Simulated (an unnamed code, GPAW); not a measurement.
# Cutoff, mesh and smearing for a 6-layer slab of Sc(0001), part 2 of 3

How do cutoff, mesh, smearing and the dipole layer change the work function of a 6-layer slab of Sc(0001)?

GPAW 26.7.0 and the unnamed code; unnamed-code plane waves; slab in vacuum with a dipole correction, relaxation (the session's first sound run).

So far, upper work function (eV): step 2 (relaxation) 3.59.

### 3. Plane waves, PBE

The work function is the vacuum plateau of the electrostatic potential less the Fermi level; a dipole layer lets the two faces have plateaus of their own.

This step: GPAW, PAW setups; slab in vacuum (GPAW 26.7.0).

run.py

```python
import json
import numpy as np
from ase import Atoms
from gpaw import GPAW, PW

slab = Atoms(
    ['Sc', 'Sc', 'Sc', 'Sc', 'Sc', 'Sc'],
    positions=[
        [3.31000, 1.91103, 8.00000],
        [0.00000, 0.00000, 10.63807],
        [3.31000, 1.91103, 13.27614],
        [0.00000, -0.00000, 15.87163],
        [3.31000, 1.91103, 18.48086],
        [-0.00000, -0.00000, 20.99220]],
    cell=[[3.31, 0.0, 0.0], [1.655, 2.86654, 0.0], [0.0, 0.0, 29.19035]],
    pbc=[True, True, False])

slab.calc = GPAW(mode=PW(400), xc='PBE', kpts={'size': (11, 11, 1), 'gamma': True},
                 occupations={'name': 'fermi-dirac', 'width': 0.1}, nbands='160%',
                 convergence={'density': 1e-05}, maxiter=200,
                 poissonsolver={'dipolelayer': 'xy'},
                 symmetry={'tolerance': 1e-3}, txt='slab.txt')
result = {}
energy = slab.get_potential_energy()
fermi = slab.calc.get_fermi_level()
v = slab.calc.get_electrostatic_potential().mean((0, 1)) - fermi
n = slab.calc.get_pseudo_density().mean((0, 1))
L = slab.cell[2, 2]
z = np.arange(len(v)) * L / len(v)
low, high = slab.positions[:, 2].min(), slab.positions[:, 2].max()
below, above = np.interp([low - 5.8, high + 5.8], z, v)
slopes = [np.interp(x, z, np.gradient(v, z)) for x in (low - 5.8, high + 5.8)]
eps = np.array([[slab.calc.get_eigenvalues(k, s) for k in range(len(slab.calc.get_ibz_k_points()))]
                for s in range(slab.calc.get_number_of_spins())]) - fermi
top, bottom = eps[eps < 0].max(), eps[eps > 0].min()
dipole = slab.get_dipole_moment()[2]
print(f'energy {energy:.4f} eV, Fermi level {fermi:.4f} eV, dipole {dipole:.5f} e A')
print(f'potential 5.8 A off the faces, from the Fermi level: lower {below:.4f} eV, upper {above:.4f} eV')
print(f'slope of the potential there: lower {slopes[0]:.5f}, upper {slopes[1]:.5f} eV/A')
print(f'nearest levels on the mesh: {top:.4f} and {bottom:.4f} eV')
print('magnetic moment', round(slab.get_magnetic_moment(), 3))
result.update(energy=energy, fermi=fermi, dipole=dipole, below=below, above=above, slopes=slopes, edges=[top, bottom],
              z=z.tolist(), v=v.tolist(), n=n.tolist(), positions=slab.positions.tolist(),
              forces=slab.get_forces(apply_constraint=False).tolist(), moments=slab.get_magnetic_moments().tolist())
json.dump(result, open('result.json', 'w'))
```

Launch:

```
OMP_NUM_THREADS=1 OPENBLAS_NUM_THREADS=1 python run.py
```

The program printed:

```text
energy -26.4516 eV, Fermi level 1.4728 eV, dipole 0.00288 e A
potential 5.8 A off the faces, from the Fermi level: lower 3.6526 eV, upper 3.5984 eV
slope of the potential there: lower -0.00056, upper 0.00063 eV/A
nearest levels on the mesh: -0.0072 and 0.0002 eV
magnetic moment 0.0
```

Numbers from this step:

```
dipole along the normal                    : 0.002880 e·Å
levels nearest the Fermi level on the mesh : -0.007174, 1.87e-4 eV from the Fermi level
upper work function                        : 3.598 eV
lower work function                        : 3.653 eV
```

The electrostatic potential energy of an electron (without an applied field's), less the Fermi level, planar mean oscillates, so the rows of the table below give means over windows of 2.59 Å about each position, cut where the curve ends. Its maxima inside the range that stand out by 2 % of the span (Å: eV): 9.3: 0.938, 12.0: 0.773, 14.6: 0.639, 17.2: 0.646, 19.8: 0.395. Its minima: 8.0: -15.0, 10.6: -14.6, 13.3: -14.7, 15.9: -14.7, 18.5: -14.5, 21.0: -14.9.

Table of electrostatic potential energy of an electron (without an applied field's), less the Fermi level, planar mean by z; means over each step:

z (Å), electrostatic potential energy of an electron (without an applied field's), less the Fermi level, planar mean (eV) and a bar from the least value:
```
     1.29        3.7 ##############################
     3.88        3.6 ##############################
     6.47       -0.3 ##################
     9.06       -5.4 ##
    11.65       -5.4 ##
    14.24       -5.6 #
    16.84       -5.6 #
    19.42       -6.0 
    22.02       -3.7 #######
    24.60        3.5 ##############################
    27.20        3.6 ##############################
```

The pseudo valence density, planar mean oscillates, so the rows of the table below give means over windows of 2.59 Å about each position, cut where the curve ends. Its maxima inside the range that stand out by 2 % of the span (Å: e/Å³): 8.0: 1.19, 10.6: 1.18, 13.2: 1.15, 15.8: 1.15, 18.4: 1.13, 21.0: 1.19. Its minima: 9.3: 0.118, 11.9: 0.116, 14.5: 0.121, 17.1: 0.118, 19.7: 0.130.

Table of pseudo valence density, planar mean by z; means over each step:

```csv
z (Å),"pseudo valence density, planar mean (e/Å³)"
1.29,2.9e-6
3.88,6.3e-4
6.47,0.128
9.06,0.434
11.65,0.433
14.24,0.446
16.84,0.442
19.42,0.473
22.02,0.327
24.60,0.00174
27.20,8.8e-6
```

Force by atom:

```csv
atom,x (eV/Å),y (eV/Å),z (eV/Å),size
Sc1,0.000,0.000,0.249,0.249
Sc2,0.000,0.000,-0.183,0.183
Sc3,0.000,0.000,-0.063,0.063
Sc4,0.000,0.000,-0.003,0.003
Sc5,0.000,0.000,0.004,0.004
Sc6,0.000,0.000,-0.005,0.005
```

The potential is flat to 6.3e-4 eV/Å where it is read, so the vacuum is wide enough. The geometry is the other program's minimum; here the largest force on a free atom is 0.0049 eV/Å.

### 4. Cutoff 200

The cutoff limits how sharply the smooth valence waves can vary, which tells mostly near the atoms.

Edit run.py of step 3 so:

```diff
@@ -17,3 +17,3 @@
 
-slab.calc = GPAW(mode=PW(400), xc='PBE', kpts={'size': (11, 11, 1), 'gamma': True},
+slab.calc = GPAW(mode=PW(200), xc='PBE', kpts={'size': (11, 11, 1), 'gamma': True},
                  occupations={'name': 'fermi-dirac', 'width': 0.1}, nbands='160%',
```

The program printed:

```text
energy -23.7421 eV, Fermi level 1.4758 eV, dipole 0.00288 e A
potential 5.8 A off the faces, from the Fermi level: lower 3.6480 eV, upper 3.5975 eV
slope of the potential there: lower -0.00098, upper 0.00134 eV/A
nearest levels on the mesh: -0.0007 and 0.0098 eV
magnetic moment 0.0
```

The run finished. A setting was moved off its sound value on purpose, so it serves as a test and not as the result.

The fault put into the input: a cutoff under that of the base run: the energy of the cell lies 2.7 eV from the base value (ecut = 200).

The two runs compared:

```csv
quantity,this run,sound run,difference
upper work function (eV),3.5975,3.5984,-8.8e-4
lower work function (eV),3.6480,3.6526,-0.00463
```

### 5. Cutoff 300

The cutoff limits how sharply the smooth valence waves can vary, which tells mostly near the atoms.

Edit run.py of step 4 so:

```diff
@@ -17,3 +17,3 @@
 
-slab.calc = GPAW(mode=PW(200), xc='PBE', kpts={'size': (11, 11, 1), 'gamma': True},
+slab.calc = GPAW(mode=PW(300), xc='PBE', kpts={'size': (11, 11, 1), 'gamma': True},
                  occupations={'name': 'fermi-dirac', 'width': 0.1}, nbands='160%',
```

The program printed:

```text
energy -26.1761 eV, Fermi level 1.4742 eV, dipole 0.00297 e A
potential 5.8 A off the faces, from the Fermi level: lower 3.6540 eV, upper 3.6001 eV
slope of the potential there: lower -0.00049, upper 0.00076 eV/A
nearest levels on the mesh: -0.0079 and 0.0000 eV
magnetic moment 0.0
```

The run finished. A setting was moved off its sound value on purpose, so it serves as a test and not as the result.

The fault put into the input: a cutoff under that of the base run: the energy of the cell lies 0.28 eV from the base value (ecut = 300).

The two runs compared:

```csv
quantity,this run,sound run,difference
upper work function (eV),3.6001,3.5984,0.00176
lower work function (eV),3.6540,3.6526,0.00134
```

### 6. Cutoff 700: ecut = 700

The cutoff limits how sharply the smooth valence waves can vary, which tells mostly near the atoms.

Edit run.py of step 5 so:

```diff
@@ -17,3 +17,3 @@
 
-slab.calc = GPAW(mode=PW(300), xc='PBE', kpts={'size': (11, 11, 1), 'gamma': True},
+slab.calc = GPAW(mode=PW(700), xc='PBE', kpts={'size': (11, 11, 1), 'gamma': True},
                  occupations={'name': 'fermi-dirac', 'width': 0.1}, nbands='160%',
```

The program printed:

```text
energy -26.5000 eV, Fermi level 1.4726 eV, dipole 0.00286 e A
potential 5.8 A off the faces, from the Fermi level: lower 3.6516 eV, upper 3.5974 eV
slope of the potential there: lower -0.00056, upper 0.00060 eV/A
nearest levels on the mesh: -0.0071 and 0.0001 eV
magnetic moment 0.0
```

This step gave:

| Property | Result |
| --- | --- |
| dipole along the normal | 0.002860 e·Å |
| levels nearest the Fermi level on the mesh | -0.007136, 7.35e-5 eV from the Fermi level |
| upper work function | 3.597 eV |
| lower work function | 3.652 eV |

The electrostatic potential energy of an electron (without an applied field's), less the Fermi level, planar mean oscillates, so the rows of the table below give means over windows of 2.59 Å about each position, cut where the curve ends. Its maxima inside the range that stand out by 2 % of the span (Å: eV): 9.3: 0.943, 12.0: 0.774, 14.6: 0.640, 17.1: 0.600, 19.7: 0.412. Its minima: 7.9: -14.9, 10.6: -14.7, 13.3: -14.7, 15.9: -14.7, 18.5: -14.5, 21.0: -15.0.

The electrostatic potential energy of an electron (without an applied field's), less the Fermi level, planar mean by z; means over each step:

```csv
z (Å),"electrostatic potential energy of an electron (without an applied field's), less the Fermi level, planar mean (eV)"
1.29,3.65
3.88,3.63
6.47,-0.267
9.06,-5.41
11.65,-5.42
14.24,-5.64
16.84,-5.60
19.42,-5.96
22.02,-3.66
24.60,3.52
27.20,3.60
```

The pseudo valence density, planar mean oscillates, so the rows of the table below give means over windows of 2.59 Å about each position, cut where the curve ends. Its maxima inside the range that stand out by 2 % of the span (Å: e/Å³): 7.9: 1.18, 10.7: 1.17, 13.3: 1.19, 15.9: 1.19, 18.5: 1.19, 20.9: 1.16. Its minima: 9.4: 0.118, 12.0: 0.115, 14.6: 0.120, 17.2: 0.117, 19.8: 0.130.

Pseudo valence density, planar mean against z; means over each step:

```csv
z (Å),"pseudo valence density, planar mean (e/Å³)"
1.29,2.9e-6
3.88,6.2e-4
6.47,0.127
9.06,0.434
11.65,0.433
14.24,0.446
16.84,0.442
19.42,0.472
22.02,0.329
24.60,0.00172
27.20,8.7e-6
```

Force by atom:

```csv
atom,x (eV/Å),y (eV/Å),z (eV/Å),size
Sc1,0.000,0.000,0.250,0.250
Sc2,0.000,0.000,-0.183,0.183
Sc3,0.000,0.000,-0.063,0.063
Sc4,0.000,0.000,-0.003,0.003
Sc5,0.000,0.000,0.005,0.005
Sc6,0.000,0.000,-0.006,0.006
```

The upper face's work function is 3.597 eV, against 3.598 eV in the first plane-wave PBE run at this geometry.

### 7. K mesh 4×4

The mesh in the plane samples the bands: a metal's Fermi level needs it dense, and band edges must lie on it.

Edit run.py of step 6 so:

```diff
@@ -17,3 +17,3 @@
 
-slab.calc = GPAW(mode=PW(700), xc='PBE', kpts={'size': (11, 11, 1), 'gamma': True},
+slab.calc = GPAW(mode=PW(400), xc='PBE', kpts={'size': (4, 4, 1), 'gamma': True},
                  occupations={'name': 'fermi-dirac', 'width': 0.1}, nbands='160%',
```

The program printed:

```text
energy -26.3833 eV, Fermi level 1.4508 eV, dipole 0.00195 e A
potential 5.8 A off the faces, from the Fermi level: lower 3.6523 eV, upper 3.6158 eV
slope of the potential there: lower -0.00055, upper 0.00064 eV/A
nearest levels on the mesh: -0.0556 and 0.0406 eV
magnetic moment 0.0
```

The run finished with changed settings (kpts = [4, 4]); it serves as a test.

Side by side:

```csv
quantity,this run,sound run,difference
upper work function (eV),3.6158,3.5984,0.0174
lower work function (eV),3.6523,3.6526,-3.2e-4
```

### 8. K mesh 7×7

The mesh in the plane samples the bands: a metal's Fermi level needs it dense, and band edges must lie on it.

Edit run.py of step 7 so:

```diff
@@ -17,3 +17,3 @@
 
-slab.calc = GPAW(mode=PW(400), xc='PBE', kpts={'size': (4, 4, 1), 'gamma': True},
+slab.calc = GPAW(mode=PW(400), xc='PBE', kpts={'size': (7, 7, 1), 'gamma': True},
                  occupations={'name': 'fermi-dirac', 'width': 0.1}, nbands='160%',
```

The program printed:

```text
energy -26.4546 eV, Fermi level 1.4723 eV, dipole 0.00291 e A
potential 5.8 A off the faces, from the Fermi level: lower 3.6539 eV, upper 3.5991 eV
slope of the potential there: lower -0.00056, upper 0.00063 eV/A
nearest levels on the mesh: -0.0012 and 0.0686 eV
magnetic moment 0.0
```

The run finished with changed settings (kpts = [7, 7]); it serves as a test.

Side by side:

```csv
quantity,this run,sound run,difference
upper work function (eV),3.5991,3.5984,7.0e-4
lower work function (eV),3.6539,3.6526,0.00130
```

### 9. K mesh 16×16: kpts = [16, 16]

The mesh in the plane samples the bands: a metal's Fermi level needs it dense, and band edges must lie on it.

Edit run.py of step 8 so:

```diff
@@ -17,3 +17,3 @@
 
-slab.calc = GPAW(mode=PW(400), xc='PBE', kpts={'size': (7, 7, 1), 'gamma': True},
+slab.calc = GPAW(mode=PW(400), xc='PBE', kpts={'size': (16, 16, 1), 'gamma': True},
                  occupations={'name': 'fermi-dirac', 'width': 0.1}, nbands='160%',
```

The program printed:

```text
energy -26.4522 eV, Fermi level 1.4729 eV, dipole 0.00287 e A
potential 5.8 A off the faces, from the Fermi level: lower 3.6521 eV, upper 3.5981 eV
slope of the potential there: lower -0.00056, upper 0.00063 eV/A
nearest levels on the mesh: -0.0008 and 0.0059 eV
magnetic moment 0.0
```

Numbers from this step:

| Item | Value |
| --- | --- |
| dipole along the normal | 0.002868 e·Å |
| levels nearest the Fermi level on the mesh | -7.87e-4, 0.005939 eV from the Fermi level |
| upper work function | 3.598 eV |

The electrostatic potential energy of an electron (without an applied field's), less the Fermi level, planar mean oscillates, so the rows of the table below give means over windows of 2.59 Å about each position, cut where the curve ends. Its maxima inside the range that stand out by 2 % of the span (Å: eV): 9.3: 0.939, 12.0: 0.774, 14.6: 0.640, 17.2: 0.646, 19.8: 0.395. Its minima: 8.0: -15.0, 10.6: -14.6, 13.3: -14.7, 15.9: -14.7, 18.5: -14.5, 21.0: -14.9.

Table of electrostatic potential energy of an electron (without an applied field's), less the Fermi level, planar mean by z; means over each step:

```csv
z (Å),"electrostatic potential energy of an electron (without an applied field's), less the Fermi level, planar mean (eV)"
1.29,3.65
3.88,3.63
6.47,-0.267
9.06,-5.41
11.65,-5.42
14.24,-5.65
16.84,-5.59
19.42,-5.98
22.02,-3.66
24.60,3.52
27.20,3.60
```

The upper face's work function is 3.598 eV, against 3.598 eV in the first plane-wave PBE run at this geometry.

### 10. Scheme Methfessel-Paxton of order 0 (Gaussian), smearing 0.2

Smearing changes the occupations near the Fermi level, and with them the level itself. Smearing helps the SCF of a metal converge, but it blurs occupations at band edges near the Fermi level.

Edit run.py of step 9 so:

```diff
@@ -17,4 +17,4 @@
 
-slab.calc = GPAW(mode=PW(400), xc='PBE', kpts={'size': (16, 16, 1), 'gamma': True},
-                 occupations={'name': 'fermi-dirac', 'width': 0.1}, nbands='160%',
+slab.calc = GPAW(mode=PW(400), xc='PBE', kpts={'size': (11, 11, 1), 'gamma': True},
+                 occupations={'name': 'methfessel-paxton', 'width': 0.2}, nbands='160%',
                  convergence={'density': 1e-05}, maxiter=200,
```

The program printed:

```text
energy -26.4416 eV, Fermi level 1.4796 eV, dipole 0.00314 e A
potential 5.8 A off the faces, from the Fermi level: lower 3.6379 eV, upper 3.5787 eV
slope of the potential there: lower -0.00055, upper 0.00062 eV/A
nearest levels on the mesh: -0.0063 and 0.0011 eV
magnetic moment 0.0
```

Numbers from this step:

```
dipole along the normal                    : 0.003139 e·Å
levels nearest the Fermi level on the mesh : -0.006346, 0.001123 eV from the Fermi level
upper work function                        : 3.579 eV
lower work function                        : 3.638 eV
```

The upper face's work function is 3.579 eV, against 3.598 eV in the first plane-wave PBE run at this geometry.

### 11. The ladder

The series side by side:

```csv
no.,run,upper work function (eV),lower work function (eV)
1,pw,3.598,3.653
2,cutoff 700,3.597,3.652
3,k mesh 16×16,3.598,3.652
4,"scheme Methfessel-Paxton of order 0 (Gaussian), smearing 0.2",3.579,3.638
```

(Continued in part 3 of 3.)

[Logs are printed without paths, hosts, clocks, repeated set-up lines and the standing remarks that a program may print on its own settings, such as how far it seeks lower states.]

[Hosts, paths, dates, database ids (printed as entryN), source tags and the programs' standing remarks are cut or masked in the printed files.]
